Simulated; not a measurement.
Entries from a set of simulations; values are calculated unless marked as measured.

```cif
data_mgga3p3s
_symmetry_space_group_name_H-M 'Pmm2'
_symmetry_Int_Tables_number 25
_cell_length_a 3.8613
_cell_length_b 3.9069
_cell_length_c 11.1213
_cell_angle_alpha 90.000
_cell_angle_beta 90.000
_cell_angle_gamma 90.000
_cell_volume 167.78
loop_
_atom_site_label
_atom_site_type_symbol
_atom_site_symmetry_multiplicity
_atom_site_Wyckoff_symbol
_atom_site_fract_x
_atom_site_fract_y
_atom_site_fract_z
_atom_site_occupancy
Ga1 Ga 1 a 0.00000 0.00000 0.01115 1
Ga2 Ga 1 d 0.50000 0.50000 0.25219 1
Ga3 Ga 1 a 0.00000 0.00000 0.49517 1
Mg1 Mg 1 d 0.50000 0.50000 0.74270 1
P1 P 1 c 0.50000 0.00000 0.12787 1
P2 P 1 b 0.00000 0.50000 0.37023 1
P3 P 1 c 0.50000 0.00000 0.61193 1
S1 S 1 b 0.00000 0.50000 0.88877 1
_calc_subject 'Lattice dynamics of (GaP)3(MgS)1 [001] superlattice, started as zinc blende'
_calc_method 'DFT PBEsol, scalar-relativistic, plane waves, PAW'
_calc_program 'unnamed code'
_calc_settings_of_one_run 'cutoff 420 eV, 8×8×4 k-mesh, fixed occupations'
_calc_cost '4 runs, 14 min in all on 8 threads of AMD EPYC 7R43, shared host (the runs of this entry)'
_calc_notes 'The structure was built from a prototype and need not be the compound’s stable phase. The program’s warnings: field response mesh resolution. With the field response the log warns that the k mesh is coarse for the force constants too, so the frequencies may not be converged. In this run the field response is not settled by the k meshes in reach, so its dielectric tensor, Born charges and longitudinal modes are rough. The starting cell was built on a prototype and not taken from a measurement, so the phase need not exist. With the macroscopic field of the longitudinal modes the top of the zone-centre spectrum lies at 411 cm⁻¹, against 400 cm⁻¹ without it. These are harmonic frequencies at zero temperature: anharmonic shifts, linewidths and thermal expansion are left out.'
_calc_space_group_after_relaxation_within_0p01_a 'Pmm2'
_calc_volume_per_atom '21.0 Å³'
_calc_gap_on_the_k_mesh '0.298 eV'
_calc_highest_optical_mode_at_the_zone_centre_no_lo_to_term '400 cm⁻¹'
_calc_top_of_the_zone_centre_spectrum_with_the_field '411 cm⁻¹'
_calc_lowest_optical_zone_centre_mode '69.8 cm⁻¹'
_calc_mean_high_frequency_dielectric_constant '9.51'
_calc_mean_static_dielectric_constant '12.5'
_calc_largest_born_charge_third_of_the_trace '2.51 e'
_calc_imaginary_modes_at_gamma_the_only_wavevector_solved 'none'
```

[Logs are printed without paths, hosts, clocks, repeated set-up lines and the standing remarks that a program may print on its own settings, such as how far it seeks lower states.]

[Hosts, paths, dates, database ids (printed as entryN), source tags and the programs' standing remarks are cut or masked in the printed files.]
